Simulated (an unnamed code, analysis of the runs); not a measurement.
# From contact to tunnelling in a linear Pb chain, part 4 of 4

Aim: how does the conductance of a linear Pb chain fall as one bond is opened?

unnamed code; DFT PBE, plane waves, PAW; relaxation of a chain's period (the session's first sound run).

So far, conductance of the junction (G₀): step 4 (transmission between the leads, stretch of the bond -0.2 Å) 2.95; step 8 (stretch of the bond 1.2 Å) 1.38; step 9 (stretch of the bond 1.8 Å) 0.536; step 11 (stretch of the bond 2.5 Å) 0.146; step 12 (stretch of the bond 3.3 Å) 0.0305.

## (13) The open system, stretch of the bond 4.2 Å

Level of this step: DFT PBE, plane waves, PAW; transmission of a junction in a chain (unnamed code).

The bond is now opened by 4.2 Å, the other bonds kept.

The cell differs from the one that the last finished run ended in (c 38.329 → 39.229 Å).

File input.yaml:

```yaml
crystal:
  lattice:
    - [7.5, 0.0, 0.0]
    - [0.0, 7.5, 0.0]
    - [0.0, 0.0, 39.2287947793]
  atoms:
    - { symbol: Pb, position: [0.5, 0.5, 0.0] }
    - { symbol: Pb, position: [0.5, 0.5, 0.074411316] }
    - { symbol: Pb, position: [0.5, 0.5, 0.148822631] }
    - { symbol: Pb, position: [0.5, 0.5, 0.223233947] }
    - { symbol: Pb, position: [0.5, 0.5, 0.297645263] }
    - { symbol: Pb, position: [0.5, 0.5, 0.372056578] }
    - { symbol: Pb, position: [0.5, 0.5, 0.553532106] }
    - { symbol: Pb, position: [0.5, 0.5, 0.627943422] }
    - { symbol: Pb, position: [0.5, 0.5, 0.702354737] }
    - { symbol: Pb, position: [0.5, 0.5, 0.776766053] }
    - { symbol: Pb, position: [0.5, 0.5, 0.851177369] }
    - { symbol: Pb, position: [0.5, 0.5, 0.925588684] }
kpoints:
  mp_grid: { grid: [1, 1, 4] }
scf:
  occupations: { method: fermi_dirac, width: 0.05 }
hamiltonian:
  xc: pbe
output:
  transmission:
    e_range: [-2, 2]
    de: 0.035
    kmesh: [1, 1]
    reduced_basis: true
    leads: [[11, 0]]
  dos: { projected: true, e_range: [-4, 3] }
  write_potential: true
  write_density: true
  volumetric_format: npy
```

Started as:

```bash
> dft run input.yaml --threads 4 --pin off --max-ram 8192MiB --backend cpu --events-out ev --progress --plain --runs-dir out
```

Numbers of over 12 decimals in the logs are rounded to 6 here.

The program printed:

```text
[...]
Crystal: 12 atoms, lattice volume = 2206.620 Å³
Basis set: ecut = 420 eV, 43243 PW (Γ)
Bands: 101, of which v1, the nominal top of the filled ones, is band 84 counted from 1 (83 counted from 0)
Symmetry: 16 space group operations
[...]
k-points: 3 of 4
[...]
basis      : 497 plane waves across, 49 finite elements along
  points     : 1, standing for a mesh of 1 x 1
[...]
filled         : 21.2 meV over the level at which it is neutral
    channels       : 3.000000e0 a spin
[...]
junction   : crystal 0 to crystal 0, -1.46 to 34.85 Å
    transmission   : 5.253915e-3 a spin
[...]
conductance    : 7.2587e11 S/m² at 300 K (7.2619e11 on every other energy)
[...]
resistance     : 1.3752e0 Ω µm² beyond half of each lead's own
[key lines of the parts left out:]
SCF converged after 11 iterations
Free energy (F): -142860.125067 eV
Fermi energy:    -1.492149 eV
```

The job ended after 26 s (4 threads of Intel Xeon Platinum 8375C at 2.90GHz (Ice Lake), shared host; peak memory 3.6 GiB; 95 s of CPU time).

Table of transmission, one spin by energy, zero at the Fermi level:

energy (eV), transmission, one spin and a bar:
```
   -2.000     0.0002 
   -1.790     0.0003 
   -1.615     0.0004 
   -1.405     0.0006 
   -1.195     0.0009 
   -0.985     0.0012 #
   -0.810     0.0016 #
   -0.600     0.0021 #
   -0.390     0.0029 #
   -0.215     0.0040 ##
   -0.005     0.0053 ###
    0.205     0.0063 ###
    0.415     0.0078 ####
    0.590     0.0094 #####
    0.800     0.0121 ######
    1.010     0.0157 ########
    1.185     0.0199 ##########
    1.395     0.0272 ##############
    1.605     0.0384 ####################
    1.815     0.0570 ##############################
```

The conductance is 0.00527 G₀, with 3 channels a spin open in the lead. The conductance is 0.17 times that of the last run that gave one. The lead's Hamiltonian steps by 20.2 meV, which the program lets pass, though it counts in the error estimate.

## (14) Side by side

Times are for 4 threads of Intel Xeon Platinum 8375C at 2.90GHz (Ice Lake), shared host. The series side by side:

```csv
no.,stretch of the bond (Å),conductance at 300 K (G₀),time,memory (GiB)
1,-0.2,2.953,25 s,3.2
2,0.3,2.879,25 s,3.2
3,0.7,2.344,27 s,3.3
4,1.2,1.382,28 s,3.3
5,1.8,0.5364,27 s,3.4
6,2.5,0.1456,27 s,3.4
7,3.3,0.03054,26 s,3.5
8,4.2,0.005270,26 s,3.6
```

The runs together. Table of transmission by energy, zero at the Fermi level:

```csv
energy (eV),-0.2,0.3,1.2,1.8,3.3,4.2
-2.000,0.987,0.936,0.234,0.0583,0.00163,1.9e-4
-1.790,0.989,0.952,0.312,0.0864,0.00264,3.2e-4
-1.615,0.990,0.959,0.362,0.108,0.00360,4.5e-4
-1.405,0.991,0.965,0.411,0.134,0.00495,6.5e-4
-1.195,0.991,0.968,0.453,0.159,0.00658,9.1e-4
-0.985,0.992,0.971,0.489,0.185,0.00855,0.00124
-0.810,0.992,0.972,0.515,0.205,0.0105,0.00159
-0.600,2.65,2.24,0.618,0.244,0.0135,0.00215
-0.390,2.89,2.72,0.851,0.316,0.0178,0.00293
-0.215,2.95,2.86,1.21,0.444,0.0239,0.00395
-0.075,2.95,2.88,1.40,0.538,0.0292,0.00489
-0.040,2.95,2.88,1.40,0.543,0.0300,0.00508
-0.005,2.95,2.88,1.39,0.541,0.0306,0.00525
0.205,2.94,2.84,1.22,0.485,0.0331,0.00629
0.415,2.92,2.80,1.11,0.462,0.0374,0.00778
0.590,2.91,2.77,1.08,0.463,0.0425,0.00945
0.800,2.90,2.75,1.05,0.471,0.0500,0.0121
1.010,2.89,2.72,1.03,0.482,0.0596,0.0157
1.185,2.88,2.71,1.02,0.495,0.0698,0.0199
1.395,2.87,2.70,1.04,0.521,0.0860,0.0272
1.605,2.86,2.70,1.08,0.559,0.109,0.0384
1.815,2.86,2.70,1.12,0.607,0.142,0.0570
```

## (15) The trend

This step: exponential fit of the tunnelling conductance (analysis of the runs above).

A straight line through the logarithm tests for exponential decay.

Table of conductance of the junction by stretch of one bond:

```csv
stretch of one bond (Å),conductance of the junction (G₀)
1.800,0.536
2.500,0.146
3.300,0.0305
4.200,0.00527
```

Least-squares line through the logarithm of the conductance of the junction (ln values against stretch of one bond). The fit:

```csv
slope,intercept,r.m.s. residual,points
-1.93,2.872,0.01821,4
```

By hand, from the two widest gaps: β = ln(0.0305 / 0.00527) / 0.9 Å = 1.95 per Å. With G ∝ exp(−2κd), κ = 0.976 Å⁻¹, and a flat barrier of ħ²κ²/2m = 3.81 eV·Å² × κ² = 3.63 eV would give it.

## (16) A varied input

This step: DFT PBE, plane waves, PAW; transmission of a junction in a chain; changed: output.transmission.e_range = [0, 2], output.transmission.de = 0.05 (unnamed code).

The atoms of the transmission run (1.2 Å) are kept and the input is varied, to see whether the result depends on it.

File input.yaml:

```yaml
crystal:
  lattice:
    - [7.5, 0.0, 0.0]
    - [0.0, 7.5, 0.0]
    - [0.0, 0.0, 36.2287947793]
  atoms:
    - { symbol: Pb, position: [0.5, 0.5, 0.0] }
    - { symbol: Pb, position: [0.5, 0.5, 0.080573098] }
    - { symbol: Pb, position: [0.5, 0.5, 0.161146196] }
    - { symbol: Pb, position: [0.5, 0.5, 0.241719294] }
    - { symbol: Pb, position: [0.5, 0.5, 0.322292392] }
    - { symbol: Pb, position: [0.5, 0.5, 0.40286549] }
    - { symbol: Pb, position: [0.5, 0.5, 0.516561412] }
    - { symbol: Pb, position: [0.5, 0.5, 0.59713451] }
    - { symbol: Pb, position: [0.5, 0.5, 0.677707608] }
    - { symbol: Pb, position: [0.5, 0.5, 0.758280706] }
    - { symbol: Pb, position: [0.5, 0.5, 0.838853804] }
    - { symbol: Pb, position: [0.5, 0.5, 0.919426902] }
kpoints:
  mp_grid: { grid: [1, 1, 4] }
scf:
  occupations: { method: fermi_dirac, width: 0.05 }
hamiltonian:
  xc: pbe
output:
  transmission:
    e_range: [0, 2]
    de: 0.05
    kmesh: [1, 1]
    reduced_basis: true
    leads: [[11, 0]]
  dos: { projected: true, e_range: [-4, 3] }
  write_potential: true
  write_density: true
  volumetric_format: npy
```

The program printed:

```text
[...]
Crystal: 12 atoms, lattice volume = 2037.870 Å³
Basis set: ecut = 420 eV, 39929 PW (Γ)
Bands: 101, of which v1, the nominal top of the filled ones, is band 84 counted from 1 (83 counted from 0)
Symmetry: 16 space group operations
[...]
k-points: 3 of 4
[...]
SCF iter   1: F=—  HF=-142860.476071 eV  |F-HF|=—  |Δ(HF+E_count)|=         —  Δρ=2.07e-3  dr2=9.69e-1  ethr=1.77e-3  ⟨swp⟩=6.3  Hψ=1115  notcnv=0
[...]
SCF iter   9: F=-142860.424144 eV  HF=-142860.424144 eV  |F-HF|=1.80e-8  |Δ(HF+E_count)|=   5.76e-9  Δρ=8.20e-7  dr2=3.42e-8  ethr=5.95e-11  ⟨swp⟩=11.7  Hψ=1095  notcnv=0
SCF 1 converged in 9 iterations: F = -142860.424144 eV  dr2 = 3.42e-8
[...]
transmission: 45 of 270 steps passed
transmission: 90 of 270 steps passed
[...]
transmission: 270 of 270 steps passed
[...]
SCF converged after 9 iterations
Free energy (F): -142860.424144 eV
[...]
Internal energy: -142860.253909 eV  (E = F + TS)
E sigma→0 (E₀):  -142860.339027 eV
Entropy (-TS):   -0.170236 eV (-14.186 meV/atom)
Fermi energy:    -1.334607 eV
[...]
--- Band table (eV) ---
  k-point 0: bands = [... 80 lower, -1.7587, -1.4847, -1.4847, -1.3484, -1.3484, -1.0040, -0.9230, -0.9230, ... 13 higher]
  k-point 1: bands = [... 80 lower, -1.7375, -1.5308, -1.5308, -1.2949, -1.2917, -1.2917, -0.9815, -0.9815, ... 13 higher]
  k-point 2: bands = [... 80 lower, -1.7129, -1.5700, -1.5700, -1.5647, -1.2355, -1.2355, -1.0416, -1.0416, ... 13 higher]
--- Transmission ---
  basis      : 497 plane waves across, 45 finite elements along
  points     : 1, standing for a mesh of 1 x 1
[...]
channels       : 3.000000e0 a spin
    conductance    : none, the energies end too early or step too widely for 300 K: set another output.transmission.e_range or a lower de, or, where they end at an eighth of basis.ecutwfc, a higher one
  junction   : crystal 0 to crystal 0, -1.46 to 31.85 Å
    transmission   : 1.390506e0 a spin
[...]
```

Elapsed: 21 s, on 4 threads; peak memory 3.3 GiB; 74 s of CPU time.

Numbers from this step:

```
energy at zero smearing                                      : -142860.3390 eV
transmission at the energy nearest the Fermi level, one spin : 1.391
step of the lead's Hamiltonian                               : 23.4 meV
```

Transmission, one spin against energy, zero at the Fermi level:

energy (eV), transmission, one spin and a bar from the least value:
```
    0.000       1.39 ##############################
    0.100       1.31 ########################
    0.200       1.23 #################
    0.300       1.16 ###########
    0.400       1.12 ########
    0.500       1.09 ######
    0.550       1.08 #####
    0.650       1.07 ####
    0.750       1.06 ###
    0.850       1.05 ##
    0.950       1.04 #
    1.050       1.03 
    1.150       1.02 
    1.250       1.03 
    1.350       1.03 #
    1.450       1.05 ##
    1.500       1.05 ##
    1.600       1.07 ####
    1.700       1.10 ######
    1.800       1.12 ########
    1.900       1.14 #########
    2.000       1.15 ##########
```

It took 21 s against 28 s for the run it varies; the program gives no conductance for this window, step and temperature, so that result is lost.

The transmission at the energy nearest the Fermi level, one spin, channels at the energy nearest the Fermi level, one spin and step of the lead's Hamiltonian stay within 0.2 % plus 0.001 of the run it varies.

## (17) The same system on other settings: scf.initial_density.chi_scale = 0.0

This step: DFT PBE, plane waves, PAW; transmission of a junction in a chain; changed: scf.initial_density.chi_scale = 0.0 (unnamed code).

The atoms of the transmission run (1.2 Å) are kept and the input is varied, to see whether the result depends on it.

input.yaml: that of step 16 with these lines changed.

```diff
@@ -22,2 +22,3 @@
   occupations: { method: fermi_dirac, width: 0.05 }
+  initial_density: { chi_scale: 0.0 }
 hamiltonian:
@@ -26,4 +27,4 @@
   transmission:
-    e_range: [0, 2]
-    de: 0.05
+    e_range: [-2, 2]
+    de: 0.035
     kmesh: [1, 1]
```

The program printed:

```text
[...]
Crystal: 12 atoms, lattice volume = 2037.870 Å³
Basis set: ecut = 420 eV, 39929 PW (Γ)
Bands: 101, of which v1, the nominal top of the filled ones, is band 84 counted from 1 (83 counted from 0)
Symmetry: 16 space group operations
[...]
k-points: 3 of 4
[...]
SCF iter   1: F=—  HF=-142861.321945 eV  |F-HF|=—  |Δ(HF+E_count)|=         —  Δρ=7.29e-3  dr2=7.45e0  ethr=3.10e-3  ⟨swp⟩=6.0  Hψ=1069  notcnv=0
[...]
SCF iter  11: F=-142860.424144 eV  HF=-142860.424144 eV  |F-HF|=1.54e-9  |Δ(HF+E_count)|=  3.20e-10  Δρ=5.87e-7  dr2=1.25e-8  ethr=5.95e-11  ⟨swp⟩=11.0  Hψ=919  notcnv=0
SCF 1 converged in 11 iterations: F = -142860.424144 eV  dr2 = 1.25e-8
[...]
transmission: 45 of 270 steps passed
transmission: 90 of 270 steps passed
[...]
transmission: 270 of 270 steps passed
[...]
SCF converged after 11 iterations
Free energy (F): -142860.424144 eV
[...]
Internal energy: -142860.253909 eV  (E = F + TS)
E sigma→0 (E₀):  -142860.339027 eV
Entropy (-TS):   -0.170235 eV (-14.186 meV/atom)
Fermi energy:    -1.334617 eV
[...]
--- Band table (eV) ---
  k-point 0: bands = [... 80 lower, -1.7587, -1.4848, -1.4848, -1.3484, -1.3484, -1.0040, -0.9230, -0.9230, ... 13 higher]
  k-point 1: bands = [... 80 lower, -1.7375, -1.5308, -1.5308, -1.2949, -1.2917, -1.2917, -0.9815, -0.9815, ... 13 higher]
  k-point 2: bands = [... 80 lower, -1.7129, -1.5700, -1.5700, -1.5647, -1.2355, -1.2355, -1.0416, -1.0416, ... 13 higher]
--- Transmission ---
  basis      : 497 plane waves across, 45 finite elements along
  points     : 1, standing for a mesh of 1 x 1
[...]
filled         : 18.1 meV over the level at which it is neutral
    channels       : 3.000000e0 a spin
[...]
junction   : crystal 0 to crystal 0, -1.46 to 31.85 Å
    transmission   : 1.392811e0 a spin
[...]
conductance    : 1.9029e14 S/m² at 300 K (1.9017e14 on every other energy)
[...]
resistance     : 2.8353e-3 Ω µm² beyond half of each lead's own
```

Run time: 29 s. Hardware: 4 threads; peak memory 3.3 GiB.

Numbers from this step:

| Property | Result |
| --- | --- |
| transmission at the energy nearest the Fermi level, one spin | 1.393 |
| conductance of the junction | 1.381 G₀ |

Table of transmission, one spin by energy, zero at the Fermi level:

energy (eV), transmission, one spin and a bar from the least value:
```
    -2.00       0.23 
    -1.90       0.28 #
    -1.79       0.31 ##
    -1.69       0.34 ###
    -1.58       0.37 ####
    -1.48       0.40 ####
    -1.37       0.42 #####
    -1.23       0.45 #####
    -1.12       0.47 ######
    -1.02       0.48 ######
    -0.92       0.50 #######
    -0.81       0.52 #######
    -0.70       0.53 ########
    -0.60       0.62 ##########
    -0.49       0.72 #############
    -0.39       0.85 ################
    -0.28       1.05 #####################
    -0.18       1.28 ###########################
    -0.07       1.40 ##############################
    -0.04       1.40 ##############################
    -0.01       1.39 ##############################
     0.07       1.34 #############################
     0.17       1.25 ##########################
     0.28       1.17 ########################
     0.38       1.12 #######################
     0.48       1.09 ######################
     0.59       1.08 ######################
     0.69       1.06 #####################
     0.80       1.05 #####################
     0.91       1.04 #####################
     1.01       1.03 ####################
     1.11       1.03 ####################
     1.22       1.02 ####################
     1.36       1.03 #####################
     1.47       1.05 #####################
     1.57       1.07 #####################
     1.68       1.09 ######################
     1.78       1.12 #######################
     1.89       1.14 #######################
     1.99       1.15 #######################
```

It took 29 s against 28 s for the run it varies, and the conductance is 1.38 G₀ against 1.38 G₀.

The transmission at the energy nearest the Fermi level, one spin, channels at the energy nearest the Fermi level, one spin, step of the lead's Hamiltonian and conductance of the lead as this run defines it stay within 0.2 % plus 0.001 of the run it varies.

## (18) Outcome

```yaml
conductance_bond_stretched_by_minus_0p2_a: 2.95 G₀
conductance_bond_stretched_by_0p3_a: 2.88 G₀
conductance_bond_stretched_by_0p7_a: 2.34 G₀
conductance_bond_stretched_by_1p2_a: 1.38 G₀
conductance_bond_stretched_by_1p8_a: 0.536 G₀
conductance_bond_stretched_by_2p5_a: 0.146 G₀
conductance_bond_stretched_by_3p3_a: 0.0305 G₀
conductance_bond_stretched_by_4p2_a: 0.00527 G₀
mean_slope_of_ln_g_over_the_4_widest_gaps: 1.93 per Å, one decade in 1.19 Å
```

In words: The conductance falls from 2.95 G₀ to 0.00527 G₀ as the bond goes from -0.2 to 4.2 Å of stretch. The fit over the 4 widest gaps begins near contact or bends, so its slope of 1.93 per Å is a mean and no vacuum decay constant. The other bonds were kept at the relaxed length, so the jump to contact of a real chain is absent. Transport is coherent and elastic here: the atoms are frozen, so scattering by vibrations plays no part. Spin-orbit coupling is left out, which matters for the bands of heavy atoms. In 1 run the program finds the step of the lead's Hamiltonian too large, so longer leads may change the transmission. The lead's cell of one atom keeps the chain straight and evenly spaced; a zigzag or dimerised form may lie lower.

[Logs are printed without paths, hosts, clocks, repeated set-up lines and the standing remarks that a program may print on its own settings, such as how far it seeks lower states.]

[Hosts, paths, dates, database ids (printed as entryN), source tags and the programs' standing remarks are cut or masked in the printed files.]
